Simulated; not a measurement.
# Antifluorite-type Li2O, size series (324 atoms) under strain

How stiff is antifluorite-type Li2O, size series (324 atoms), and how do its levels respond to strain?

Method: Kohn-Sham DFT, PBE, PAW (set soft_2), plane waves.

### 1. The starting structure

The cell holds 324 atoms: 108 O and 216 Li. Cell: a = 13.830 Å, b = 13.830 Å, c = 13.830 Å, α = 90.0°, β = 90.0°, γ = 90.0°. It derives from Li2O (fluorite-type), repeated 3×3×3. Antifluorite-type Li2O (a = 4.61 Å), 3 x 3 x 3 conventional cells; every coordinate displaced by a Gaussian of 0.03 Å.

What the set-up can't give: The Brillouin zone is sampled at Γ only.

### 2. Single point at the start

The forces at the start show how far the geometry lies from a minimum of this functional.

Contents of input.yaml:

```yaml
crystal:
  lattice:
    - [13.83, 0.0, 0.0]
    - [0.0, 13.83, 0.0]
    - [0.0, 0.0, 13.83]
  atoms:
    - { symbol: O, position: [0.99782, 0.00239, 0.00189] }
    - { symbol: Li, position: [0.08221, 0.08501, 0.08694] }
    - { symbol: Li, position: [0.25275, 0.25072, 0.24948] }
    - { symbol: O, position: [0.00139, 0.16356, 0.16629] }
    - { symbol: Li, position: [0.08243, 0.24765, 0.25146] }
    - { symbol: Li, position: [0.24804, 0.07901, 0.08173] }
    - { symbol: O, position: [0.16833, 0.00124, 0.16407] }
    - { symbol: Li, position: [0.24403, 0.07649, 0.25148] }
    - { symbol: Li, position: [0.08022, 0.24819, 0.0786] }
    - { symbol: O, position: [0.16911, 0.16609, 0.99962] }
    - { symbol: Li, position: [0.25134, 0.25029, 0.0818] }
    - { symbol: Li, position: [0.08345, 0.08333, 0.24519] }
    - { symbol: O, position: [0.00487, 0.001, 0.33581] }
    - { symbol: Li, position: [0.08567, 0.08447, 0.41609] }
    - { symbol: Li, position: [0.25166, 0.24837, 0.58056] }
    - { symbol: O, position: [0.99504, 0.16499, 0.49871] }
    - { symbol: Li, position: [0.08259, 0.25253, 0.58752] }
    - { symbol: Li, position: [0.25312, 0.08573, 0.41897] }
    - { symbol: O, position: [0.16583, 0.0035, 0.4992] }
    - { symbol: Li, position: [0.24551, 0.08264, 0.58197] }
    - { symbol: Li, position: [0.08605, 0.24986, 0.41711] }
    - { symbol: O, position: [0.16801, 0.16448, 0.33372] }
    - { symbol: Li, position: [0.24905, 0.2481, 0.41793] }
    - { symbol: Li, position: [0.08497, 0.08193, 0.58657] }
    - { symbol: O, position: [0.00128, 0.00094, 0.66215] }
    - { symbol: Li, position: [0.08381, 0.08244, 0.74604] }
    - { symbol: Li, position: [0.25025, 0.24881, 0.91538] }
    - { symbol: O, position: [0.99995, 0.16859, 0.83261] }
    - { symbol: Li, position: [0.08229, 0.24993, 0.91944] }
    - { symbol: Li, position: [0.24944, 0.08756, 0.74902] }
    - { symbol: O, position: [0.17023, 0.99835, 0.83097] }
    - { symbol: Li, position: [0.24607, 0.08193, 0.91596] }
    [... 286 atom lines left out ...]
    - { symbol: O, position: [0.83454, 0.66682, 0.83212] }
    - { symbol: Li, position: [0.91851, 0.75079, 0.91549] }
    - { symbol: Li, position: [0.74649, 0.9173, 0.75227] }
    - { symbol: O, position: [0.83243, 0.83439, 0.66754] }
    - { symbol: Li, position: [0.92039, 0.91659, 0.75272] }
    - { symbol: Li, position: [0.75334, 0.75, 0.91626] }
kpoints:
  mp_grid: { grid: [1, 1, 1] }
hamiltonian:
  xc: pbe
scf:
  occupations: { method: fixed }
output:
  forces: true
```

Command:

```bash
$ dft run input.yaml --threads 4 --pin off --max-ram 8192MiB --backend cpu --events-out ev --progress --plain --runs-dir out
```

Numbers of over 12 decimals in the logs are rounded to 6 here.

What it wrote:

```text
[...]
Pseudopotentials: kind: paw
Pseudopotential: O, paw, valence charge 6, recommended cutoff 420 eV (normal), O.paw
Pseudopotential: Li, paw, valence charge 3, recommended cutoff 420 eV (normal), Li.paw
[... 5 lines on functional and potentials left out ...]
Crystal: 324 atoms, lattice volume = 2645.249 Å³
Basis set: ecut = 420 eV, 51867 PW (Γ), exchange–correlation on 192×192×192 points (8 copies of the dense FFT grid, shifted against one another)
Bands: 972, of which v1, the nominal top of the filled ones, is band 648 counted from 1 (647 counted from 0)
Symmetry: 1 space group operations
Space group: P1 (ITA 1), of the structure as read, at distance tolerance 1.4e-4 Å
k-points: 1
[... 5 lines on functional and potentials left out ...]
Initial density: superposition of atomic densities (neutral atoms: chi_scale 0, normalization atom), corrected by the library's trained network
Initial wavefunctions: pseudopotential atomic-orbital guess
[...]
SCF iter   1: F=—  HF=-105822.270782 eV  |F-HF|=—  |Δ(HF+E_count)|=         —  Δρ=6.82e-4  dr2=8.07e-3  ethr=1.77e-3  ⟨swp⟩=4.0  Hψ=2998  notcnv=0  defer=321
preconditioner: auto → Resta (q_TF=auto, 2.422 Å⁻¹)  ε∞=2.8  [insulator: Δε(μ)=4.895 eV  Ē_g=15.932 eV  n_scr=618 (ndim 8)  ℏωp=21.2 eV  f_vac=0.000  ε∞_Penn≈2.8]
SCF iter   2: F=—  HF=-105822.216427 eV  |F-HF|=—  |Δ(HF+E_count)|=   5.44e-2  Δρ=3.47e-4  dr2=1.42e-3  ethr=6.22e-7  ⟨swp⟩=3.0  Hψ=1567  notcnv=0  defer=322
SCF iter   3: F=—  HF=-105822.219094 eV  |F-HF|=—  |Δ(HF+E_count)|=   2.67e-3  Δρ=1.53e-4  dr2=4.76e-4  ethr=1.09e-7  ⟨swp⟩=3.0  Hψ=1086  notcnv=0  defer=206
automatic band count: iteration 3 solves 856 bands in place of 972: the levels show a gap, and the empty bands left out lie too high to hold charge; the band table lists the bands solved (type scf.n_extra_bands for more)
SCF iter   4: F=—  HF=-105822.219683 eV  |F-HF|=—  |Δ(HF+E_count)|=   5.89e-4  Δρ=3.08e-5  dr2=2.19e-5  ethr=3.67e-8  ⟨swp⟩=2.0  Hψ=1084  notcnv=0  defer=204
SCF iter   5: F=—  HF=-105822.221026 eV  |F-HF|=—  |Δ(HF+E_count)|=   1.34e-3  Δρ=2.31e-5  dr2=1.11e-5  ethr=1.69e-9  ⟨swp⟩=2.0  Hψ=1300  notcnv=0  defer=204
SCF iter   6: F=—  HF=-105822.221024 eV  |F-HF|=—  |Δ(HF+E_count)|=   1.52e-6  Δρ=4.49e-6  dr2=4.11e-7  ethr=8.60e-10  ⟨swp⟩=2.0  Hψ=1084  notcnv=0  defer=204
SCF iter   7: F=-105822.221024 eV  HF=-105822.221024 eV  |F-HF|=5.59e-8  |Δ(HF+E_count)|=   8.66e-8  Δρ=1.53e-6  dr2=4.38e-8  ethr=7.72e-12  ⟨swp⟩=3.0  Hψ=2156  notcnv=0
SCF 1 converged in 7 iterations: F = -105822.221024 eV  dr2 = 4.38e-8
[...]
SCF converged after 7 iterations
Free energy (F): -105822.221024 eV
Harris-Foulkes:  -105822.221024 eV  (|F-HF|=5.59e-8)
Internal energy: -105822.221024 eV  (E = F + TS)
E sigma→0 (E₀):  -105822.221024 eV
Fermi energy:    3.026482 eV
--- Per-component energies (eV) ---
[...]
Σ components = -105822.221024   (vs F -105822.221024, Δ=0.00e0)
--- Forces (eV/Å), atoms counted from 1 ---
  atom   1  O      0.65464157    -0.38321348    -0.32290897
  atom   2  Li     0.16020949    -0.16638578    -0.30036272
  atom   3  Li    -0.10409680    -0.20177053     0.00101583
  atom   4  O     -0.10193477     0.43467720     0.08131294
[...]
atom 324  Li    -0.28344037    -0.14235504    -0.06852530
  max |Σ_I F_I| component: 1.10e-5 eV/Å
```

Elapsed: 75 s, on 4 threads of Arm Neoverse V2, shared host; peak memory 4.5 GiB.

The program notes that it cut back its work space to fit the memory limit.

The r.m.s. force at the start is 0.24 eV/Å.

### 3. Cell and atoms relaxed

Cell and atoms are freed together, to release stress as well as forces.

Contents of input.yaml:

```yaml
crystal:
  lattice:
    - [13.83, 0.0, 0.0]
    - [0.0, 13.83, 0.0]
    - [0.0, 0.0, 13.83]
  atoms:
    [... the 324 atom lines of step 2 ...]
kpoints:
  mp_grid: { grid: [1, 1, 1] }
hamiltonian:
  xc: pbe
scf:
  occupations: { method: fixed }
output:
  forces: true
relax:
  f_tol: 0.05
  max_steps: 150
  cell: {}
```

What it wrote:

```text
[...]
Crystal: 324 atoms, lattice volume = 2645.249 Å³
Basis set: ecut = 420 eV, 51867 PW (Γ), exchange–correlation on 192×192×192 points (8 copies of the dense FFT grid, shifted against one another)
Bands: 972, of which v1, the nominal top of the filled ones, is band 648 counted from 1 (647 counted from 0)
Symmetry: 1 space group operations
[...]
k-points: 1
[...]
SCF iter   1: F=—  HF=-105822.270780 eV  |F-HF|=—  |Δ(HF+E_count)|=         —  Δρ=6.82e-4  dr2=8.07e-3  ethr=1.77e-3  ⟨swp⟩=4.0  Hψ=2998  notcnv=0  defer=321
[...]
SCF iter   7: F=-105822.221024 eV  HF=-105822.221024 eV  |F-HF|=5.59e-8  |Δ(HF+E_count)|=   8.65e-8  Δρ=1.53e-6  dr2=4.38e-8  ethr=7.72e-12  ⟨swp⟩=3.0  Hψ=2156  notcnv=0
SCF 1 converged in 7 iterations: F = -105822.221024 eV  dr2 = 4.38e-8
[...]
relax step   1: F+E_penalty+E_count = -105822.22102448 eV  Δ(F+E_penalty+E_count) = +0.000e0 eV  max|allowed force component| = 9.835e-1 eV/Å  Δτ_max = 0.0000 Å  P = +1.156 GPa  Ω = 2645.249 Å³  (7 SCF iters, dr2 threshold 1.00e-7 eV, accepted)
[...]
relax step   2: F+E_penalty+E_count = -105824.04654046 eV  Δ(F+E_penalty+E_count) = -1.826e0 eV  max|allowed force component| = 5.001e-1 eV/Å  Δτ_max = 0.0572 Å  P = +0.763 GPa  Ω = 2652.997 Å³  energy of the carried Pulay correction = -2.271e-2 eV  (6 SCF iters, dr2 threshold 3.24e-5 eV, accepted)
[...]
relax step   3: F+E_penalty+E_count = -105825.09206602 eV  Δ(F+E_penalty+E_count) = -1.046e0 eV  max|allowed force component| = 1.950e-2 eV/Å  Δτ_max = 0.0778 Å  P = -0.031 GPa  Ω = 2672.452 Å³  energy of the carried Pulay correction = -7.945e-2 eV  (7 SCF iters, dr2 threshold 1.56e-5 eV, accepted)
[...]
relax step   4: F+E_penalty+E_count = -105825.14395761 eV  Δ(F+E_penalty+E_count) = -5.189e-2 eV  max|allowed force component| = 1.947e-2 eV/Å  Δτ_max = 0.0000 Å  P = +0.019 GPa  Ω = 2672.452 Å³  stress off target by 2.11e-2 GPa  SCF on the basis re-selected at this cell (its energy is not comparable with the rows above)  (6 SCF iters)
basis re-selected at this cell: Δ(F+E_penalty+E_count) = -5.189e-2 eV, ΔP = +0.050 GPa vs the last step (what re-selecting the basis moved, of the pressure what is left beyond the Pulay correction that the steps carried, after the strain that the cell walked since its last selection, [...]
SCF converged after 6 iterations
Free energy (F): -105825.143958 eV
[...]
Internal energy: -105825.143958 eV  (E = F + TS)
E sigma→0 (E₀):  -105825.143958 eV
Fermi energy:    2.903195 eV
[...]
Σ components = -105825.143958   (vs F -105825.143958, Δ=0.00e0)
--- Forces (eV/Å), atoms counted from 1 ---
  atom   1  O     -0.00597330     0.00267729     0.01535169
  atom   2  Li     0.00114623    -0.00787097    -0.01161940
  atom   3  Li    -0.00879730     0.00734467     0.00591738
  atom   4  O     -0.01256818     0.00920980    -0.00352195
[...]
atom 324  Li     0.00188766    -0.00075891    -0.00081310
  max |Σ_I F_I| component: 2.52e-6 eV/Å
--- Stress (GPa, compression-positive) ---
        0.020085      -0.000586      -0.000470
       -0.000586       0.018730      -0.003002
       -0.000470      -0.003002       0.017227
  P = ⅓ Tr σ = 0.0187 GPa (0.187 kbar)
--- Relaxed structure (3 steps of the walk, 3 accepted, 1 SCFs on fresh bases) ---
  F+E_penalty+E_count = -105825.14395761 eV   max|allowed force component| = 1.947e-2 eV/Å   (the final SCF, on the basis selected at the relaxed cell)
  cell:  # Å, volume = 2672.4521 Å³
    - [13.877142, 8.19199770434524e-5, 7.041192382202998e-5]
    - [8.19199770434524e-5, 13.877244, 0.000381939]
    - [7.041192382202998e-5, 0.000381939, 13.877354]
  atoms:
    - { symbol: O, position: [1.000054, -0.000236998, -0.000100599] }
    - { symbol: Li, position: [0.083474, 0.083315, 0.083472] }
    - { symbol: Li, position: [0.250308, 0.249552, 0.249713] }
    - { symbol: O, position: [0.000120936, 0.166350, 0.166535] }
[...]
- { symbol: Li, position: [0.749986, 0.749834, 0.916580] }
```

Wall time 5.1 min (4 threads); peak memory 4.5 GiB.

The relaxation converged after 3 steps, with a largest force component of 0.019 eV/Å.

### 4. Single point at the relaxed geometry

One more single point at the end of the walk gives the fuller output and checks the residual forces.

Contents of input.yaml:

```yaml
crystal:
  lattice:
    - [13.87714, 8.0e-05, 7.0e-05]
    - [8.0e-05, 13.87724, 0.00038]
    - [7.0e-05, 0.00038, 13.87735]
  atoms:
    - { symbol: O, position: [5.0e-05, 0.99976, 0.9999] }
    - { symbol: Li, position: [0.08347, 0.08332, 0.08347] }
    - { symbol: Li, position: [0.25031, 0.24955, 0.24971] }
    - { symbol: O, position: [0.00012, 0.16635, 0.16654] }
    - { symbol: Li, position: [0.08362, 0.2498, 0.24986] }
    - { symbol: Li, position: [0.25024, 0.08297, 0.08349] }
    [... 312 atom lines left out ...]
    - { symbol: O, position: [0.83336, 0.66642, 0.83326] }
    - { symbol: Li, position: [0.91675, 0.7497, 0.91669] }
    - { symbol: Li, position: [0.74989, 0.91658, 0.74996] }
    - { symbol: O, position: [0.83333, 0.83312, 0.66664] }
    - { symbol: Li, position: [0.91656, 0.91645, 0.75021] }
    - { symbol: Li, position: [0.74999, 0.74983, 0.91658] }
kpoints:
  mp_grid: { grid: [1, 1, 1] }
hamiltonian:
  xc: pbe
scf:
  occupations: { method: fixed }
output:
  forces: true
  stress: true
  populations: true
  dos:
    method: { smearing: { sigma: 0.08 } }
    de: 0.1
    projected: { site_lists: { Li: [Li], O: [O] } }
  eigenvalues: true
  write_density: true
  write_potential: true
  volumetric_format: npy
  elf: true
```

What it wrote:

```text
[...]
Crystal: 324 atoms, lattice volume = 2672.450 Å³
Basis set: ecut = 420 eV, 52179 PW (Γ), exchange–correlation on 192×192×192 points (8 copies of the dense FFT grid, shifted against one another)
Bands: 972, of which v1, the nominal top of the filled ones, is band 648 counted from 1 (647 counted from 0)
Symmetry: 1 space group operations
[...]
k-points: 1
[...]
SCF iter   1: F=—  HF=-105825.163334 eV  |F-HF|=—  |Δ(HF+E_count)|=         —  Δρ=6.29e-4  dr2=5.14e-3  ethr=1.77e-3  ⟨swp⟩=4.0  Hψ=3410  notcnv=0  defer=286
[...]
SCF iter   6: F=-105825.143961 eV  HF=-105825.143961 eV  |F-HF|=9.60e-9  |Δ(HF+E_count)|=   4.40e-8  Δρ=1.69e-6  dr2=5.74e-8  ethr=7.72e-12  ⟨swp⟩=26.0  Hψ=10206  notcnv=0
SCF 1 converged in 6 iterations: F = -105825.143961 eV  dr2 = 5.74e-8
[...]
SCF converged after 6 iterations
Free energy (F): -105825.143961 eV
[...]
Internal energy: -105825.143961 eV  (E = F + TS)
E sigma→0 (E₀):  -105825.143961 eV
Fermi energy:    2.903209 eV
[...]
--- Forces (eV/Å), atoms counted from 1 ---
  atom   1  O     -0.00560130     0.00331947     0.01504892
  atom   2  Li     0.00160586    -0.00828059    -0.01134997
  atom   3  Li    -0.00887195     0.00756780     0.00628960
  atom   4  O     -0.01236754     0.00905338    -0.00422010
  atom   5  Li    -0.00607315    -0.00130040     0.00772270
  atom   6  Li    -0.01031658     0.00552538    -0.00869606
  atom   7  O     -0.00045441    -0.00665192     0.00041230
  atom   8  Li     0.00642150     0.00607278     0.00375216
  atom   9  Li     0.00120744    -0.00879091     0.00340723
  atom  10  O      0.00004264    -0.00418806     0.00905628
  atom  11  Li     0.00140666     0.00807831     0.00387497
  atom  12  Li     0.00906372    -0.00323185    -0.00046215
  atom  13  O      0.00330292    -0.00018650    -0.00651499
  atom  14  Li    -0.00280494     0.00637586     0.00796448
[...]
atom 323  Li     0.00829844    -0.00222100    -0.00441095
  atom 324  Li     0.00175335    -0.00043306    -0.00058129
  max |Σ_I F_I| component: 3.85e-5 eV/Å
--- Stress (GPa, compression-positive) ---
        0.020124      -0.000570      -0.000467
       -0.000570       0.018799      -0.002988
       -0.000467      -0.002988       0.017300
  P = ⅓ Tr σ = 0.0187 GPa (0.187 kbar)
--- Band table (eV) ---
[...]
--- Löwdin populations: 324 sites ---
  site symbol       q [e]
     0      O      7.2844
     1     Li      2.2785
     2     Li      2.2785
[...]
323     Li      2.2785
  spilling = 0.013226 (of n_electrons = 1296.000000)
```

Elapsed: 3.5 min, on 4 threads; peak memory 4.9 GiB; 14 min of CPU time.

Numbers from this run:

| Item | Value |
| --- | --- |
| free energy | -105825.1440 eV |
| free energy per atom | -326.6208 eV/atom |
| SCF cycles | 6 |
| pressure | 0.01874 GPa |
| r.m.s. force component | 0.00609 eV/Å |
| longest force | 0.0284 eV/Å |
| Fermi energy | 2.903 eV |
| gap (highest filled to lowest empty level) | 4.983 eV |
| spilling of the projection | 0.01323 |

Löwdin charges by element (they lack the spilled electrons, 0.053 e an atom on average):

```csv
element,coordination,atoms,mean charge (e),spread,least,most
Li,all,216,0.722,0,0.722,0.722
O,all,108,-1.28,1.0e-4,-1.28,-1.28
```

Density of states as counts of states in windows of 1 eV (from the Fermi level), total and the larger projections:

```csv
from (eV),to (eV),total,O p,Li s,O s
-18,-16,0.0,0.0,0.0,0.0
-16,-15,215.7,0.0,23.1,191.8
-15,-14,0.3,0.0,0.0,0.3
-14,-3,0.0,0.0,0.0,0.0
-3,-2,109.9,88.9,17.9,0.7
-2,-1,243.6,216.8,19.1,1.3
-1,0,290.8,278.6,4.2,0.5
0,1,3.7,3.7,0.0,0.0
1,4,0.0,0.0,0.0,0.0
4,5,3.0,0.0,0.0,0.0
```

The curve was stored every 0.10 eV, coarse against its broadening of 0.08 eV, so these counts are rough.

With fixed occupations the program's Fermi level is the highest filled level; weight inside the gap is the broadening of levels at its edges.

The stored curve holds about 864 of the 1296 electrons; the rest, give or take the few that broadening carries across the Fermi level, lie in deeper levels below its range.

The levels nearest the highest filled one (over half full), pooled over k-points and spins:

```csv
level less the highest filled one (eV),occupation
-0.169,2
-0.169,2
-0.169,2
-2.0e-4,2
-1.0e-4,2
0,2
4.98,0
4.98,0
4.98,0
5.24,0
5.71,0
5.71,0
```

Valence density in the ac plane at fractional y = 0.082, with atoms of Li within 0.2 Å of it. It is the smooth field of the valence electrons, not physical close to the nuclei.

Ten steps, logarithmic in the rise over the least value, from '0' (0.0 e/Å³) to '9' (5.9 e/Å³), each cell a mean:
```
2224422223532222442222244222235322224422
0259822117971123895202598321179711238952
1247622225752222774212476222257522227742
3222223322222332222333222233222223322222
2225422223532222452222254222235322224522
0259932117971123995202599221179711239952
2237622225752222673212376222257522226732
3221123321122332112232211233221123321122
2223222222322222232222232222223222222322
0259932117971123995202599321179711239952
1237622225752222673212376222257522226742
3221123321112332112333211233211123321122
2224422223532222442222244222235322224422
0259832117971122895202598321179711228952
1237722225752222674212376222257522227742
3322223322222332222232222233222223322223
2225422223532222452222254222235322224522
0259932117971123995202599321179711239952
1237622225752222673222376222257522226732
3221123322112332112333211233211223321122
2223222222322222232222232222223222222312
0259932117971123995202599321179711239952
1237622225752222674212376222257522226742
3321123321112332112232211233211123321123
```
Columns run along a (13.9 Å), rows up along c (13.9 Å). Atoms in or near the plane, at fractional coordinates: Li at (0.08, 0.08), Li at (0.25, 0.08), Li at (0.25, 0.25), Li at (0.08, 0.25), Li at (0.08, 0.42), Li at (0.25, 0.42), Li at (0.25, 0.58), Li at (0.08, 0.58), Li at (0.08, 0.75), Li at (0.25, 0.75), Li at (0.25, 0.92), Li at (0.08, 0.92), Li at (0.42, 0.08), Li at (0.58, 0.08) and more.

ELF in the ac plane at fractional y = 0.082, with atoms of Li within 0.2 Å of it. It is the smooth field of the valence electrons, not physical close to the nuclei.

Ten even steps from '0' (0.00 × 1e-1) to '9' (9.78 × 1e-1), each cell a mean:
```
4201113310202431110232011134202013311102
1038710105950101783010387101059501017830
2114301202520210341121143012025202103511
5410035541013542002454200245310145530014
3211113421111331111242111133111124311112
1039810106950101883010398101069501018830
2114302202410220341121143022014102103411
5410024431013552001454100255310134420014
4301013320102431010232010134201013310103
1039810006960101893010398101069600018930
2114302202520210341121143012024202203411
5410035531013542002454200244310135530014
3201113420201331110242011133102024311102
1038710105950101783010387101059501017830
2114301202520210341121143012025202103411
5420024531014553001454100355410135420024
4211113311112431111232111134211113311112
1039810106950101883010398101069601018830
2114302202420210340121143012024102203411
5410025531013442002454200244310135520014
3201013420101331010343010133101024310102
1039810106960001893010398100069601018930
2114301202520220341121143022024202103411
5420024431013553001454100355310134420024
```
Columns run along a (13.9 Å), rows up along c (13.9 Å). Atoms in or near the plane, at fractional coordinates: Li at (0.08, 0.08), Li at (0.25, 0.08), Li at (0.25, 0.25), Li at (0.08, 0.25), Li at (0.08, 0.42), Li at (0.25, 0.42), Li at (0.25, 0.58), Li at (0.08, 0.58), Li at (0.08, 0.75), Li at (0.25, 0.75), Li at (0.25, 0.92), Li at (0.08, 0.92), Li at (0.42, 0.08), Li at (0.58, 0.08) and more.

Between filled and empty levels lie 4.98 eV at Γ alone; the mesh holds the band edges only if they fold onto it, so the gap at this level can be narrower or closed, while semilocal functionals tend to narrow gaps against experiment. Mean Löwdin charges: Li +0.72, O -1.28 e (they miss 1.3 % of the electrons, so they add up to more than the cell's charge). The largest share in the top eV of filled states is O p (98 % of the projected weight), and in the lowest eV of empty states Li s (68 % of the projected weight).

(Part 1 of 3 ends here.)

[Logs are printed without paths, hosts, clocks, repeated set-up lines and the standing remarks that a program may print on its own settings, such as how far it seeks lower states.]

[Hosts, paths, dates, database ids (printed as entryN), source tags and the programs' standing remarks are cut or masked in the printed files.]
